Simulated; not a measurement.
# SrO(001) slab, 2 layers: phonon inputs changed, part 2 of 2

Which inputs matter for the phonons of SrO(001) slab, 2 layers, and which break the run?

DFT PBEsol, scalar-relativistic, plane waves, PAW.

So far, highest frequency on the path or at a solved wavevector (cm⁻¹): step 3 (phonons on a q mesh) 451.

## Step 4: Test: a key typed from memory

The change under test: a key typed from memory. Against the base run the input also has no typed dielectric and Born tensors, no q mesh and a cap on SCF iterations.

input.yaml reads:

```yaml
crystal:
  lattice:
    - [2.4997212407, 2.4997212407, 0.0]
    - [-2.4997212407, 2.4997212407, 0.0]
    - [0.0, 0.0, 28.95997136]
  atoms:
    - { symbol: O, position: [0.5, 0.5, 0.2288282872] }
    - { symbol: O, position: [0.0, 0.0, 0.3091556702] }
    - { symbol: Sr, position: [0.0, 0.0, 0.225048179] }
    - { symbol: Sr, position: [0.5, 0.5, 0.3129357785] }
  periodic: [true, true, false]
kpoints:
  mp_grid: { grid: [8, 8, 1] }
hamiltonian:
  xc: pbesol
scf:
  occupations: { method: fixed }
  max_iter: 50
output:
  eigenvalues: true
phonons:
  method: dfpt
  qgrid: [2, 2, 2]
```

Started as:

```sh
dft run input.yaml --threads 8 --pin off --max-ram 14336MiB --backend cpu --events-out ev --progress --plain --runs-dir out
```

Numbers of over 12 decimals in the logs are rounded to 6 here.

Log:

```text
Error: YAML parse error: error: line 23 column 3: unknown field `qgrid`, expected one of method, supercell, amplitude, qpath, qmesh, interpolated_qmesh, qpoints, eigenvectors, temperatures, dr2_threshold, exx_dynamical_matrix_threshold, symmetry_images, mixed_precision, dielectric, raman, dynamical_quadrupoles, non_analytic_term, field_mesh, carrier_screening, isolated, response_accuracy, lo_to_directions, rigid_moti [...]
  --> <input>:23:3
   |
21 | phonons:
22 |   method: dfpt
23 |   qgrid: [2, 2, 2]
   |   ^ unknown field `qgrid`, expected one of method, supercell, amplitude, qpath, qmesh, interpolated_qmesh, qpoints, eigenvectors, temperatures, dr2_threshold, exx_dynamical_matrix_threshold, symmetry_images, mixed_precision, dielectric, raman, dynamical_quadrupoles, non_analytic_term, field_mesh, carrier_screening, isolated, response_accuracy, lo_to_directions, rigid_motions, displaced_sites, displacement_patterns, masses, electron_phonon_deformation_potentials, third_order, lattice_thermal_conductivity, electrical_resistivity, superconductivity, electron_phonon_force_constants, electron_occupations, carrier_mobility, self_consistent, thermal_expansion, commensurate_couplings
```

It took 0.03 s on 8 threads of Arm Neoverse V1, shared host; peak memory 0.022 GiB.

The input was rejected at the start.

The program's message: “Error: YAML parse error: error: line 23 column 3: unknown field `qgrid`, expected one of method, supercell, amplitude, qpath, qmesh, interpolated_qmesh, qpoints, eigenvectors, temperatures, dr2_thresh …”

A key was misspelt on purpose.

## Step 5: Test: SCF threshold 1e-07 eV

The change under test: SCF threshold 1e-07 eV. Left out, the threshold of a response run is 1e-10 eV or tighter, since second derivatives need a tighter ground state than energies do; the typed value is looser. Against the base run the input also has a 2×2×1 q mesh and its own field response in place of the typed tensors.

input.yaml: that of step 4 with these lines changed.

```diff
@@ -17,3 +17,3 @@
   occupations: { method: fixed }
-  max_iter: 50
+  convergence: { dr2_threshold: 1.0e-07 }
 output:
@@ -22,2 +22,8 @@
   method: dfpt
-  qgrid: [2, 2, 2]
+  dielectric: true
+  qmesh: [2, 2, 1]
+  temperatures: { t_max: 1000, t_step: 50 }
+  qpath:
+    path: [[0.0, 0.0, 0.0], [0.0, 0.5, 0.0], [0.5, 0.5, 0.0], [0.0, 0.0, 0.0]]
+    npoints: 10
+  isolated: true
```

Log:

```text
[...]
Crystal: 4 atoms, lattice volume = 361.919 Å³
Basis set: ecut = 420 eV, 7013 PW (Γ), exchange–correlation on 48×48×400 points (8 copies of the dense FFT grid, shifted against one another)
Bands: 20, of which v1, the nominal top of the filled ones, is band 16 counted from 1 (15 counted from 0)
Symmetry: 16 space group operations
k-points: 21 of 64 (irreducible under 2 space group operations, time reversal used)
[...]
SCF iter   1: F=—  HF=-8111.427562 eV  |F-HF|=—  |Δ(HF+E_count)|=         —  Δρ=5.54e-3  dr2=1.01e-1  ethr=1.77e-3  ⟨swp⟩=8.3  Hψ=2733  notcnv=0  defer=40
[...]
SCF iter   7: F=-8111.407651 eV  HF=-8111.407651 eV  |F-HF|=3.39e-9  |Δ(HF+E_count)|=   7.51e-8  Δρ=1.43e-6  dr2=8.47e-9  ethr=3.13e-10  ⟨swp⟩=29.4  Hψ=6664  notcnv=0
SCF 1 converged in 7 iterations: F = -8111.407651 eV  dr2 = 8.47e-9
[...]
Bands: 17, of which v1, the nominal top of the filled ones, is band 16 counted from 1 (15 counted from 0)
k-points: 10 of 64 (irreducible under 8 space group operations)
[...]
Eigensolver: Dense (10 Hₖ)
SCF iter   1: F=—  HF=-8111.406838 eV  |F-HF|=—  |Δ(HF+E_count)|=         —  Δρ=1.48e-4  dr2=1.84e-5  ethr=1.00e-1
[...]
SCF iter   4: F=-8111.406840 eV  HF=-8111.406840 eV  |F-HF|=1.31e-8  |Δ(HF+E_count)|=   1.64e-7  Δρ=3.18e-6  dr2=1.87e-8  ethr=9.89e-9
SCF 1 converged in 4 iterations: F = -8111.406840 eV  dr2 = 1.87e-8
[...]
SCF converged after 7 iterations
Free energy (F): -8111.407651 eV
[...]
Internal energy: -8111.407651 eV  (E = F + TS)
E sigma→0 (E₀):  -8111.407651 eV
Fermi energy:    -3.316185 eV
[...]
--- Band table (eV; the first three rows and the last of 21) ---
  k-point 0: bands = [... 12 lower, -3.4511, -3.4511, -3.3162, -3.3162, -1.1518 (-1.1520°), -0.6233 (-0.6254°), 0.2892, 0.3555]
  k-point 1: bands = [... 12 lower, -3.6903, -3.6902, -3.6271, -3.5220, -0.9393 (-0.9395°), -0.4573 (-0.4591°), 0.5537, 0.7009]
  k-point 2: bands = [... 12 lower, -4.2123, -4.0246, -4.0091, -3.9730, -0.3795 (-0.3797°), 0.0386 (0.0373°), 1.1229, 1.2434]
  k-point 20: bands = [... 12 lower, -3.7822, -3.7822, -3.3911, -3.3911, 0.9260, 0.9260, 2.9962, 2.9962]
  ° read free of the cell's end (the report's vacuum.weakly_bound_levels)
[...]
ASR residual: 7.376e-3 → 0.000e0 eV/Å²; symmetrization residual: 1.851e-7 eV/Å²
[...]
ASR residual per site (eV/Å²): 1.53e-3 1.53e-3 7.36e-3 7.38e-3
[...]
ε∞ (high-frequency dielectric tensor):
        1.558196    -0.000000     0.000000
       -0.000000     1.558196    -0.000000
        0.000000    -0.000000     1.168563
[...]
1.286396    -0.000000     0.000000
       -0.000000     1.286396    -0.000000
        0.000000    -0.000000     0.388463
[...]
Born effective charges Z* (e; rows j = field, columns β = displacement):
    site 0:
        -2.51697    0.00000   -0.00000
         0.00000   -2.51697   -0.00000
        -0.00000    0.00000   -0.51121
    site 1:
        -2.51697    0.00000    0.00000
        -0.00000   -2.51697    0.00000
         0.00000    0.00000   -0.51121
    site 2:
         2.51697   -0.00000   -0.00000
        -0.00000    2.51697   -0.00000
        -0.00000   -0.00000    0.51121
    site 3:
         2.51697   -0.00000    0.00000
        -0.00000    2.51697   -0.00000
         0.00000    0.00000    0.51121
  Z* charge neutrality: 3.575e-3 e pre-enforcement
[...]
optical modes at Γ without the LO–TO term, one row a degenerate level:
      ω (cm⁻¹)  modes    IR ((D/Å)²/amu)
        107.76      2             0.0000
        176.69      1             0.0000
        249.53      2            43.2137
        259.04      2             0.0000
        309.23      1             0.0000
        413.10      1             0.8913
--- Phonons (arbitrary-q DFPT): 3 irreducible q on the 2×2×1 mesh ---
[...]
interpolated dispersion: 31 rows × 12 modes
[...]
zero-point energy: 0.167995 eV/cell   skipped modes (ω ≤ 0): 8, of them read as no rigid motion or as one in doubt: 5 (7.407e-2 modes/cell left out, lowest -13.20 cm⁻¹)   left out of the sums: 6.94e-3 of the cell's modes: C_V's classical limit lies that fraction below 3 k_B per atom; for a crystal, a wire or a layer, F and S can be off by more, and a phonons.interpolated_qmesh denser along its periods is the remedy for the sampling
```

Wall time 80 s (8 threads); peak memory 1.4 GiB.

Numbers from this step:

```
sum-rule residual before enforcement                    : 0.007376 eV/Å²
miss of the charge sum rule                             : 0.003575 e
estimated error of the dielectric tensor                : 0.003280
estimated error of the Born charges                     : 0.02281 e
lowest frequency on the path                            : -12.44 cm⁻¹
highest frequency on the path or at a solved wavevector : 438.9 cm⁻¹
lowest mode on the q mesh (acoustic modes at Γ apart)   : 105.1 cm⁻¹
```

Frequencies (cm⁻¹) solved at each irreducible wavevector; negative means imaginary. Frequencies by wavevector, by row:

| q in reciprocal lattice units | star | mode 1 | mode 2 | mode 3 | mode 4 | mode 10 | mode 11 | mode 12 |
| --- | --- | --- | --- | --- | --- | --- | --- | --- |
| 0 0 0 | 1 | 0 | 0 | 0 | 107.8 | 259 | 309.2 | 413.1 |
| 0 -0.5 0 | 2 | 107.9 | 107.9 | 110.8 | 110.8 | 303.2 | 438.9 | 438.9 |
| -0.5 -0.5 0 | 1 | 105.1 | 105.1 | 148.5 | 148.5 | 280.1 | 316 | 316 |

Without the LO-TO term. Patterns of degenerate modes are one choice out of their space. The modes at Γ (shares of kinetic energy by element, %):

| mode | frequency (cm⁻¹) | symmetry | O % | Sr % |
| --- | --- | --- | --- | --- |
| 1 | 0.0 | acoustic | 15 | 85 |
| 2 | 0.0 | acoustic | 15 | 85 |
| 3 | 0.0 | acoustic | 15 | 85 |
| 4 | 107.8 | Eg | 8 | 92 |
| 5 | 107.8 | Eg | 8 | 92 |
| 6 | 176.7 | A1g | 2 | 98 |
| 7 | 249.5 | Eu | 85 | 15 |
| 8 | 249.5 | Eu | 85 | 15 |
| 9 | 259.0 | Eg | 92 | 8 |
| 10 | 259.0 | Eg | 92 | 8 |
| 11 | 309.2 | A1g | 98 | 2 |
| 12 | 413.1 | A2u | 85 | 15 |

With SCF threshold 1e-07 eV the modes at Γ move by less than 0.1 cm⁻¹.

## Step 6: Summary of results

* highest optical mode at the zone centre (no LO-TO term), base: 413 cm⁻¹
* lowest optical zone-centre mode, base: 108 cm⁻¹
* highest optical mode at the zone centre (no LO-TO term), SCF threshold 1e-07 eV: 413 cm⁻¹
* lowest optical zone-centre mode, SCF threshold 1e-07 eV: 108 cm⁻¹

**Reading.** With a key typed from memory the run was refused at the start: a misspelt key. With SCF threshold 1e-07 eV the modes at Γ move by less than 0.1 cm⁻¹. In a sheet or slab the interpolated bending branch near Γ is rough, since the rotational sum rule isn't imposed. Dielectric tensors refer to the cell with its vacuum. The starting cell was built on a prototype and not taken from a measurement. These are harmonic frequencies at zero temperature: anharmonic shifts, linewidths and thermal expansion are left out.

[Logs are printed without paths, hosts, clocks, repeated set-up lines and the standing remarks that a program may print on its own settings, such as how far it seeks lower states.]

[Hosts, paths, dates, database ids (printed as entryN), source tags and the programs' standing remarks are cut or masked in the printed files.]
